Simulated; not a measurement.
Records of electronic-structure calculations.

```cif
data_cdf2
_symmetry_space_group_name_H-M 'P-3m1'
_symmetry_Int_Tables_number 164
_cell_length_a 3.4542
_cell_length_b 3.4542
_cell_length_c 3.9036
_cell_angle_alpha 90.000
_cell_angle_beta 90.000
_cell_angle_gamma 120.000
_cell_volume 40.34
loop_
_atom_site_label
_atom_site_type_symbol
_atom_site_symmetry_multiplicity
_atom_site_Wyckoff_symbol
_atom_site_fract_x
_atom_site_fract_y
_atom_site_fract_z
_atom_site_occupancy
Cd1 Cd 1 a 0.00000 0.00000 0.00000 1
F1 F 2 d 0.33333 0.66667 0.24674 1
_calc_subject 'CdF2 (model cell, started as CdI2 type): from the cell to its phonons'
_calc_method 'DFT LDA, scalar-relativistic, plane waves, PAW'
_calc_program 'unnamed code'
_calc_settings_of_one_run 'cutoff 420 eV, 9×9×8 k-mesh, 3×3×4 q-mesh, fixed occupations'
_calc_cost '5 runs, 9 min in all on 4 threads of Arm Neoverse V2, shared host (the runs of this entry)'
_calc_notes 'The structure was built from a prototype and need not be the compound’s stable phase. The program’s warnings: phonon interpolation lacks quadrupole term and vibrations at or below zero. The program warns that the interpolation holds no quadrupole term, so branches close to Γ can be off in this crystal. The starting cell was built on a prototype and not taken from a measurement, so the phase need not exist. With the macroscopic field of the longitudinal modes the top of the zone-centre spectrum lies at 424 cm⁻¹, against 322 cm⁻¹ without it. These are harmonic frequencies at zero temperature: anharmonic shifts, linewidths and thermal expansion are left out.'
_calc_space_group_after_relaxation_within_0p01_a 'P-3m1'
_calc_volume_per_atom '13.4 Å³'
_calc_gap_on_the_k_mesh '2.80 eV'
_calc_highest_optical_mode_at_the_zone_centre_no_lo_to_term '322 cm⁻¹'
_calc_top_of_the_zone_centre_spectrum_with_the_field '424 cm⁻¹'
_calc_lowest_optical_zone_centre_mode '221 cm⁻¹'
_calc_mean_high_frequency_dielectric_constant '2.82'
_calc_mean_static_dielectric_constant '5.96'
_calc_largest_born_charge_third_of_the_trace '2.30 e'
_calc_lowest_mode_on_the_q_mesh_acoustic_modes_at_gamma_apart '-40.9 cm⁻¹'
_calc_highest_frequency_on_the_path_or_at_a_solved_wavevector '424 cm⁻¹'
_calc_imaginary_modes_on_the_3x3x4_q_mesh 'yes'
```

[Logs are printed without paths, hosts, clocks, repeated set-up lines and the standing remarks that a program may print on its own settings, such as how far it seeks lower states.]

[Hosts, paths, dates, database ids (printed as entryN), source tags and the programs' standing remarks are cut or masked in the printed files.]
